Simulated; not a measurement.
## WSe2 (2H monolayer): band edges against the vacuum level

How far do hybrids and GW move each band edge of WSe2 (2H monolayer) on an absolute scale?

Calculated with an electronic-structure code; density functionals and G0W0, plane waves, PAW, Coulomb interaction cut off across the vacuum.

## (1) Set-up

The cell holds 3 atoms: 1 W and 2 Se. Its edges and angles: a = 3.285 Å, b = 3.285 Å, c = 29.900 Å, α = 90.0°, β = 90.0°, γ = 120.0°. Vacuum lies along c.

The structure was relaxed with PBE-D3(BJ). In the band run's own cell and settings the largest force is 0.12 eV/Å. The runs that relaxed it are not among those shown. Spin-orbit coupling is left out unless a step names it. The Coulomb interaction is cut off across the vacuum.

## (2) PBE, 6×6×1 mesh

Levels along a band path, at the cheap level, show where the edges lie and whether the meshes to come will hold them.

This step: DFT, PBE, plane waves, PAW; PAW set soft_1.

input.yaml

```yaml
crystal:
  lattice:
    - [3.2850216568, 0.0, 0.0]
    - [-1.6425108284, 2.8449122068, 0.0]
    - [0.0, 0.0, 29.9]
  atoms:
    - { symbol: W, position: [0.3333333333, 0.6666666667, 0.5] }
    - { symbol: Se, position: [0.6666666667, 0.3333333333, 0.5563468732] }
    - { symbol: Se, position: [0.6666666667, 0.3333333333, 0.4436531268] }
  periodic: [true, true, false]
kpoints:
  mp_grid: { grid: [6, 6, 1] }
  band_path:
    path:
      - [0, 0, 0]
      - [0.5, 0, 0]
      - [0.3333333333333, 0.3333333333333, 0]
      - [0, 0, 0]
    npoints: 10
hamiltonian:
  xc: pbe
  pseudopotentials: { kind: paw, paw: { folder: soft_1 } }
scf:
  occupations: { method: fermi_dirac, width: 0.02 }
  n_extra_bands: 5
output:
  eigenvalues: true
  forces: true
  stress: true
  write_density: true
  write_potential: true
  elf: true
  volumetric_format: npy
```

The run is started by

```bash
dft run input.yaml --threads 2 --pin off --max-ram 73728MiB --backend cuda --events-out ev --progress --plain --runs-dir out --devices 1 --max-vram 13GiB
```

Numbers of over 12 decimals in the logs are rounded to 6 here.

The log of the run:

```text
scf.n_extra_bands = 5 over 23 filled bands (N_el = 46.0): the run solves 28 bands
GPUs: using 1 of 1 available (devices: 1).
Engine: dft, x86_64-unknown-linux-gnu
Pseudopotentials: kind: paw
Pseudopotential: W, paw, valence charge 14, recommended cutoff 420 eV (normal), soft_1/W.paw
Pseudopotential: Se, paw, valence charge 16, recommended cutoff 420 eV (normal), soft_1/Se.paw
Functional definition: PBE
  parameter kappa = 0.804
  parameter beta = 0.066725
  exchange = pbe_x(kappa = kappa, mu = beta*pi^2/3)
  correlation = pbe_c(beta = beta)
device memory: the entry about to start is reckoned to put 2.8 GiB on a device that reports 41.7 GiB free (of which the cap on the GPU budget leaves the run 13.0 GiB)
GPU FFT provider: cuFFT
GPU libraries: cuBLAS 13.8.2, cuFFT 12.4.0, cuSOLVER 12.3.4
Crystal: 3 atoms, lattice volume = 279.433 Å³
Basis set: ecut = 420 eV, 5559 PW (Γ), exchange–correlation on 48×48×400 points (8 copies of the dense FFT grid, shifted against one another)
Bands: 28, of which v1, the nominal top of the filled ones, is band 23 counted from 1 (22 counted from 0)
Symmetry: 12 space group operations
Space group: P-6m2 (ITA 187), of the structure as read, at distance tolerance 6.5e-5 Å
k-points: 7 of 36 (time reversal used)
Non-local potential: W, projectors of the file, l = 0: 3, l = 1: 2, l = 2: 2, l = 3: 1
Non-local potential: Se, projectors of the file, l = 0: 2, l = 1: 2, l = 2: 3, l = 3: 1
PAW form: soft (Blöchl's): semilocal exchange-correlation on the pseudo side does not see the compensation charge
PAW one-centre angular grid: W, 590 points (default); XC on 64 Gauss nodes
PAW one-centre angular grid: Se, 590 points (default); XC on 64 Gauss nodes
Initial density: superposition of atomic densities (neutral atoms: chi_scale 0, normalization atom)
Initial wavefunctions: pseudopotential atomic-orbital guess
GPU buffer pool allocated for 115200 grid points (all kernels)
GPU transforms: local potential and band sums: pruned to the plane-wave sphere, on 24×24×200
Functional: x = pbe(κ = 0.804, μ = 0.219515), c = pbe(β = 0.066725)
iter 1 solved again at ethr=2.39e-3 eV; its pass at ethr=3.10e-3 eV (dr2=1.10e0 eV) is discarded
SCF iter   1: F=—  HF=-21326.063203 eV  |F-HF|=—  |Δ(HF+E_count)|=         —  Δρ=1.59e-2  dr2=1.09e0  ethr=2.39e-3  ⟨swp⟩=1.6  Hψ=1674  notcnv=0
preconditioner: auto → Resta (q_TF=auto, 2.020 Å⁻¹)  ε∞=2.1  [insulator: Δε(μ)=1.597 eV  Ē_g=9.036 eV  σ=0.020 eV  W_gap=1.00  n_scr=18 (ndim 8)  ℏωp=9.4 eV  f_vac=0.757  D(μ)=0.00/eV (n_scr^D=0)  ε∞_Penn≈2.1  vacuum switching on, ρ_ref=5.9e-3 e/Å³]
SCF iter   2: F=—  HF=-21325.793099 eV  |F-HF|=—  |Δ(HF+E_count)|=   2.70e-1  Δρ=8.33e-3  dr2=1.71e-1  ethr=2.38e-3  ⟨swp⟩=4.1  Hψ=364  notcnv=0
SCF iter   3: F=—  HF=-21325.803122 eV  |F-HF|=—  |Δ(HF+E_count)|=   1.00e-2  Δρ=5.46e-3  dr2=2.89e-1  ethr=3.72e-4  ⟨swp⟩=3.9  Hψ=449  notcnv=0  defer=7
SCF iter   4: F=—  HF=-21325.763051 eV  |F-HF|=—  |Δ(HF+E_count)|=   4.01e-2  Δρ=1.81e-3  dr2=9.31e-3  ethr=3.72e-4  ⟨swp⟩=3.0  Hψ=291  notcnv=0  defer=7
SCF iter   5: F=—  HF=-21325.762808 eV  |F-HF|=—  |Δ(HF+E_count)|=   2.44e-4  Δρ=3.23e-4  dr2=2.94e-4  ethr=2.02e-5  ⟨swp⟩=3.7  Hψ=455  notcnv=0  defer=7
SCF iter   6: F=—  HF=-21325.762796 eV  |F-HF|=—  |Δ(HF+E_count)|=   1.16e-5  Δρ=1.14e-4  dr2=2.68e-5  ethr=6.40e-7  ⟨swp⟩=4.3  Hψ=469  notcnv=0  defer=7
SCF iter   7: F=—  HF=-21325.762971 eV  |F-HF|=—  |Δ(HF+E_count)|=   1.75e-4  Δρ=1.84e-5  dr2=9.71e-7  ethr=5.83e-8  ⟨swp⟩=3.3  Hψ=417  notcnv=0  defer=7
SCF iter   8: F=-21325.762971 eV  HF=-21325.762971 eV  |F-HF|=2.52e-8  |Δ(HF+E_count)|=   2.25e-7  Δρ=4.91e-6  dr2=6.85e-8  ethr=2.17e-10  ⟨swp⟩=26.6  Hψ=2474  notcnv=0
SCF 1 converged in 8 iterations: F = -21325.762971 eV  dr2 = 6.85e-8
[...]
device memory: the entry about to start is reckoned to put 2.4 GiB on a device that reports 41.5 GiB free (of which the cap on the GPU budget leaves the run 13.0 GiB)
NSCF: frozen V_eff on 31 k-points, pencils in batches of 32, up to order 124
WARN: The input density's exchange-correlation potential varies sharply where the density is thin. Do not read a vacuum level from v_tot or v_xc, or from such a field of the output density. On a cell that repeats whose density bears no net charge and no dipole along the vacuum's axis use v_es (v_loc + v_h of the components); under efield.dipole_correction with no amplitude use v_es + v_field, which holds any external [...]
SCF converged after 8 iterations
Free energy (F): -21325.762971 eV
Harris-Foulkes:  -21325.762971 eV  (|F-HF|=2.52e-8)
Internal energy: -21325.762971 eV  (E = F + TS)
E sigma→0 (E₀):  -21325.762971 eV
Fermi energy:    -4.239576 eV
--- Per-component energies (eV) ---
  E_band       = -1655.546159
  E_kinetic    = 644.230219
  E_local      = -123780.123779  (includes V_loc(G=0)·N_el)
  E_nonlocal   = -733.820089
  E_hartree    = 61582.477972
  E_xc         = -438.536179
  E_vxc        = -413.027827  (∫ρ·V_xc dr)
  E_paw        = -12837.529951  (= ΣΔE_a)
  E_vpaw       = -537.725917  (= ΣTr[D̂ρ^β])
  E_aug_tail   = -0.000616  (compensation charges beyond the density's cutoff)
  E_ewald      = 54237.539453
  E_smearing   = -0.000000  (= −TS)
  E_closure    = 0.000000  (closes the sum)
  Σ components = -21325.762971   (vs F -21325.762971, Δ=0.00e0)
--- Forces (eV/Å), atoms counted from 1 ---
  atom   1  W      0.00000000     0.00000000     0.00000000
  atom   2  Se    -0.00000000     0.00000000     0.11552497
  atom   3  Se    -0.00000000     0.00000000    -0.11552497
  max |Σ_I F_I| component: 2.78e-17 eV/Å
--- 2D stress c σ (N/m, compression-positive) ---
        1.824497       0.000000       0.000000
       -0.000000       1.824497       0.000000
        0.000000       0.000000       0.000000
  P = ½ c Tr σ = 1.8245 N/m
--- Band table (eV; the first three rows and the last of 7) ---
  k-point 0: bands = [... 19 lower, -7.3205, -6.2215, -6.2215, -5.4832, -2.0622, -2.0622, -1.9105, -1.9105, ... 1 higher]
  k-point 1: bands = [... 19 lower, -6.9659, -6.8195, -6.3931, -5.6633, -2.9760, -2.5010, -2.3518, -1.4801, ... 1 higher]
  k-point 2: bands = [... 19 lower, -7.6756, -7.0684, -6.3146, -6.2190, -2.9264, -2.7262, -1.8160, -0.8175, ... 1 higher]
  k-point 6: bands = [... 19 lower, -8.7996, -8.3892, -7.4604, -5.0532, -3.3797, -2.2789, -1.5254, -0.0513, ... 1 higher]
```

Wall time 4.4 s (1 × NVIDIA H100 80GB HBM3 (shared by 6 runs) with 2 threads of AMD EPYC 7R13 (Zen 3), shared host); peak memory 1 GiB.

This step gave:

```yaml
filled_bands: 23
gap: 1.651 eV
valence_top_at: K
conduction_bottom_at: k = (0.167, 0.167, 0.000)
least_direct_gap: 1.674 eV
cell_height: 29.9 Å
thickness_between_outer_atoms: 3.370 Å
ionisation_potential_top_face: 5.053 eV
electron_affinity_top_face: 3.402 eV
```

The gap is indirect, with the least direct gap 0.02 eV higher.

The planar mean of the electrostatic potential energy by height above the sheet's middle:

height above the sheet's middle (Å), planar mean of the electrostatic potential energy (eV) and a bar from the least value:
```
       -6        0.0 ##############################
       -5        0.0 ##############################
       -4       -0.1 ##############################
       -3       -1.1 ############################
       -2       -8.3 #################
       -1      -10.5 #############
        0      -18.6 
        1      -10.5 #############
        2       -8.3 #################
        3       -1.1 ############################
        4       -0.1 ##############################
        5        0.0 ##############################
        6        0.0 ##############################
```

## (3) HSE06, 6×6×1 mesh

HSE06 mixes in a quarter of exact exchange at short range. Exchange couples all pairs of k points, which makes a full band path dear, so levels are read on the mesh and at chosen points.

This step: DFT, HSE06, plane waves, PAW; PAW set soft_1.

input.yaml: that of step 2 with these lines changed.

```diff
@@ -14,12 +14,12 @@
     path:
-      - [0, 0, 0]
-      - [0.5, 0, 0]
-      - [0.3333333333333, 0.3333333333333, 0]
-      - [0, 0, 0]
-    npoints: 10
+      - [0.0, 0.0, 0.0]
+      - [0.5, 0.0, 0.0]
+      - [0.3333333333, 0.3333333333, 0.0]
+      - [0.1666666667, 0.1666666667, 0.0]
+    npoints: 1
 hamiltonian:
-  xc: pbe
+  xc: hse06
   pseudopotentials: { kind: paw, paw: { folder: soft_1 } }
 scf:
-  occupations: { method: fermi_dirac, width: 0.02 }
+  occupations: { method: fixed }
   n_extra_bands: 5
@@ -27,4 +27,2 @@
   eigenvalues: true
-  forces: true
-  stress: true
   write_density: true
```

The log of the run:

```text
[...]
GPUs: using 1 of 1 available (devices: 1).
[...]
davidson cushion auto → on  (no smearing: the cushion is to keep the highest requested band from converging to the state above it; pin scf.eigensolver.cushion to override)
[...]
GPU FFT provider: cuFFT
GPU libraries: cuBLAS 13.8.2, cuFFT 12.4.0, cuSOLVER 12.3.4
Crystal: 3 atoms, lattice volume = 279.433 Å³
Basis set: ecut = 420 eV, 5559 PW (Γ)
Bands: 28, of which v1, the nominal top of the filled ones, is band 23 counted from 1 (22 counted from 0)
Symmetry: 12 space group operations
[...]
k-points: 7 of 36 (time reversal used)
[...]
GPU buffer pool allocated for 115200 grid points (all kernels)
[...]
SCF iter   5: F=-21325.764787 eV  HF=-21325.764898 eV  |F-HF|=1.11e-4  |Δ(HF+E_count)|=   1.99e-3  Δρ=4.27e-4  dr2=2.55e-4  ethr=4.37e-5  ⟨swp⟩=2.9  Hψ=443  notcnv=0
SCF 1 stopped early in 5 iterations: F = -21325.764787 eV  dr2 = 2.55e-4
[...]
hybrid SCF converged: 2 outer / 10 inner (+5 warm-up), last move |dexx| = 6.10e-7 eV, tail = 2.82e-7 eV
Stability not checked: this state was not tested for a lower state beside it, because the functional holds exact exchange (a hybrid, or Hartree-Fock), whose exchange loop this test does not read (fock_operator; see scf.lower_state_search)
Free energy (F): -21329.667186 eV
Frozen-core exchange: fock
[...]
Internal energy: -21329.667186 eV  (E = F + TS)
E sigma→0 (E₀):  -21329.667186 eV
Fermi energy:    -5.438596 eV
[...]
--- Band table (eV; the first three rows and the last of 7) ---
  k-point 0: bands = [... 19 lower, -8.0425, -6.7716, -6.7716, -5.9229, -1.7860, -1.7860, -1.6393, -1.6393, ... 1 higher]
  k-point 1: bands = [... 19 lower, -7.6685, -7.4449, -7.0272, -6.1471, -2.7790, -2.2258, -2.1314, -1.1314, ... 1 higher]
  k-point 2: bands = [... 19 lower, -8.4193, -7.7810, -6.8873, -6.8401, -2.7319, -2.5196, -1.4836, -0.3874, ... 1 higher]
  k-point 6: bands = [... 19 lower, -9.7030, -9.2380, -8.2259, -5.4386, -3.2858, -1.9931, -1.1712, 0.5008, ... 1 higher]
  the weakly bound empty levels are not read free of the cell's end (exact_exchange)
```

Wall time 15 s (1 × NVIDIA H100 80GB HBM3 (shared by 6 runs) with 2 threads); peak memory 1.4 GiB; 17 s of CPU time.

This step gave:

- gap: 2.153 eV
- valence top at: K
- conduction bottom at: K
- least direct gap: 2.153 eV
- cell height: 29.9 Å
- thickness between outer atoms: 3.370 Å
- ionisation potential (top face): 5.439 eV
- electron affinity (top face): 3.286 eV
- exact-exchange fraction: 0.25

The gap stands +0.50 eV against PBE, and the conduction bottom moves to (0.333, 0.333, 0.000).

## (4) G0W0@PBE, 208 bands, 6×6×1 mesh

Now the one-shot GW correction: screening in the RPA, then the self-energy of the levels asked for. This step takes PAW set soft_1 files.

This step: G0W0 on PBE, plane waves, PAW; PAW set soft_1.

input.yaml

```yaml
crystal:
  lattice:
    - [3.2850216568, 0.0, 0.0]
    - [-1.6425108284, 2.8449122068, 0.0]
    - [0.0, 0.0, 29.9]
  atoms:
    - { symbol: W, position: [0.3333333333, 0.6666666667, 0.5] }
    - { symbol: Se, position: [0.6666666667, 0.3333333333, 0.5563468732] }
    - { symbol: Se, position: [0.6666666667, 0.3333333333, 0.4436531268] }
  periodic: [true, true, false]
kpoints:
  mp_grid: { grid: [6, 6, 1] }
hamiltonian:
  xc: pbe
  pseudopotentials: { kind: paw, paw: { folder: soft_1 } }
scf:
  occupations: { method: fixed }
gw:
  n_empty_bands: 185
  ecut_chi: 44
  qp_bands: [v2, c2]
  qp_kpoints: band_edges
  screening: { model: contour_deformation }
```

The log of the run:

```text
GPUs: using 1 of 1 available (devices: 1).
[...]
GPU FFT provider: cuFFT
GPU libraries: cuBLAS 13.8.2, cuFFT 12.4.0, cuSOLVER 12.3.4
Crystal: 3 atoms, lattice volume = 279.433 Å³
Basis set: ecut = 420 eV, 5559 PW (Γ)
Bands: 28, of which v1, the nominal top of the filled ones, is band 23 counted from 1 (22 counted from 0)
Symmetry: 12 space group operations
[...]
k-points: 7 of 36 (time reversal used)
[...]
1    25     -2.5005   -13.6208    -3.6085   -18.0500  0.7446    -1.6556    -1.6799  root
[...]
6    22     -7.4600   -19.4168     2.6786   -16.5794  0.7094    -7.6199    -7.6189  root
     6    23     -5.0528   -18.4722     0.7288   -17.8068  0.7351    -4.9895    -4.9894  root
     6    24     -3.3793   -15.5661    -3.3335   -19.7196  0.7324    -2.5371    -2.5592  root
     6    25     -2.2785   -12.5583    -3.7543   -17.0468  0.7394    -1.5243    -1.5442  root
[key lines of the parts left out:]
SCF converged after 9 iterations
Free energy (F): -21325.762959 eV
Fermi energy:    -5.052835 eV
```

Run time: 10 s. Hardware: 1 × NVIDIA H100 80GB HBM3 (shared by 6 runs) with 2 threads; peak memory 1.3 GiB.

This step gave:

* bands summed: 208
* plane waves in the screening matrix: 183
* G0W0 gap on the mesh: 2.262 eV
* k of the valence top: 0.3333, 0.3333, 0
* k of the conduction bottom: 0.1667, 0.1667, 0
* starting gap on the mesh: 1.651 eV
* least direct G0W0 gap on the computed points: 2.430 eV

The gap on the mesh goes from 1.65 eV to 2.26 eV, a correction of +0.61 eV. Between the two edge states, bare exchange in place of the xc potential would open the gap by 4.51 eV, and correlation takes back 3.90 eV.

## (5) G0W0@PBE, 477 bands, 6×6×1 mesh

Bands and screening cutoff are moved together, since each hides the error of the other.

input.yaml: that of step 4 with these lines changed.

```diff
@@ -17,5 +17,6 @@
   occupations: { method: fixed }
+  convergence: { dr2_threshold: 1.0e-10 }
 gw:
-  n_empty_bands: 185
-  ecut_chi: 44
+  n_empty_bands: 454
+  ecut_chi: 80.0
   qp_bands: [v2, c2]
```

The log of the run:

```text
GPUs: using 1 of 1 available (devices: 1).
[...]
GPU FFT provider: cuFFT
GPU libraries: cuBLAS 13.8.2, cuFFT 12.4.0, cuSOLVER 12.3.4
Crystal: 3 atoms, lattice volume = 279.433 Å³
Basis set: ecut = 420 eV, 5559 PW (Γ)
Bands: 28, of which v1, the nominal top of the filled ones, is band 23 counted from 1 (22 counted from 0)
Symmetry: 12 space group operations
[...]
k-points: 7 of 36 (time reversal used)
[...]
1    25     -2.5005   -13.6208    -3.8764   -18.0500  0.7397    -1.9381    -1.9479  root
[...]
6    22     -7.4600   -19.4168     2.3943   -16.5794  0.7057    -7.9120    -7.9031  root
     6    23     -5.0528   -18.4721     0.4424   -17.8068  0.7296    -5.2768    -5.2757  root
     6    24     -3.3793   -15.5661    -3.6362   -19.7196  0.7253    -2.8542    -2.8620  root
     6    25     -2.2785   -12.5583    -3.9908   -17.0468  0.7349    -1.7725    -1.7808  root
[key lines of the parts left out:]
SCF converged after 11 iterations
Free energy (F): -21325.762959 eV
Fermi energy:    -5.052813 eV
```

Run time: 14 s. Hardware: 1 × NVIDIA H100 80GB HBM3 (shared by 6 runs) with 2 threads; peak memory 1.7 GiB; 17 s of CPU time.

This step gave:

| Item | Value |
| --- | --- |
| bands summed | 477 |
| plane waves in the screening matrix | 493 |
| G0W0 gap on the mesh | 2.293 eV |
| k of the valence top | 0.3333, 0.3333, 0 |
| k of the conduction bottom | 0.1667, 0.1667, 0 |
| starting gap on the mesh | 1.651 eV |
| least direct G0W0 gap on the computed points | 2.414 eV |

Against the run with 6×6×1 mesh, 185 empty bands, screening to 44 eV, PAW set soft_1 files, the gap moves by +0.03 eV.

## (6) Edges on one scale

Energies in eV below the vacuum level of the top face. Times are wall times on 1 × NVIDIA H100 80GB HBM3 (shared by 6 runs) with 2 threads of AMD EPYC 7R13 (Zen 3), shared host, good to a factor of about two.

```
              level   mesh  ionisation potential  electron affinity  difference   time
                PBE  6×6×1                  5.05               3.40        1.65  4.4 s
              HSE06  6×6×1                  5.44               3.29        2.15   15 s
G0W0@PBE, 208 bands  6×6×1                  4.99               2.73        2.26   10 s
G0W0@PBE, 477 bands  6×6×1                  5.28               2.98        2.29   14 s
```

## (7) What came out

| Quantity | Value |
| --- | --- |
| PBE | IP 5.05 eV, EA 3.40 eV |
| HSE06 | IP 5.44 eV, EA 3.29 eV |
| G0W0@PBE, 477 bands (short of the band limit) | IP 5.28 eV, EA 2.98 eV |
| estimated G0W0 limit | IP 5.50 eV, EA 3.18 eV |
| known limits | not at the basis limit; coarse mesh for a sheet; no spin-orbit coupling |

From 208 to 477 bands the ionisation potential grows by +0.29 eV while the gap changes by +0.03 eV. A line in one over the bands estimates limits of 5.50 eV and 3.18 eV. Against PBE, G0W0 at that limit moves the valence edge by −0.44 eV and the conduction edge by +0.22 eV. Absolute G0W0 levels, the valence edge above all, usually converge more slowly with bands than the gap, and all values hold for this one mesh. The mesh in the plane is coarse for a sheet; gap and any exciton binding can still move on denser ones. The many-body steps are scalar-relativistic: spin-orbit coupling is not in them.

[Paths, hosts, dates, memory and timing lines, banners, echoed tables and standing remarks are left out of the program output.]

[Logs are printed without paths, hosts, clocks, repeated set-up lines and the standing remarks that a program may print on its own settings, such as how far it seeks lower states.]

[Runs of the session that timed out or met a known fault of the program may be left out.]

[Cells called generated may have been cut or substituted from an entry of the Crystallography Open Database or the Materials Project.]

[Hosts, paths, dates, database ids (printed as entryN), source tags and the programs' standing remarks are cut or masked in the printed files.]
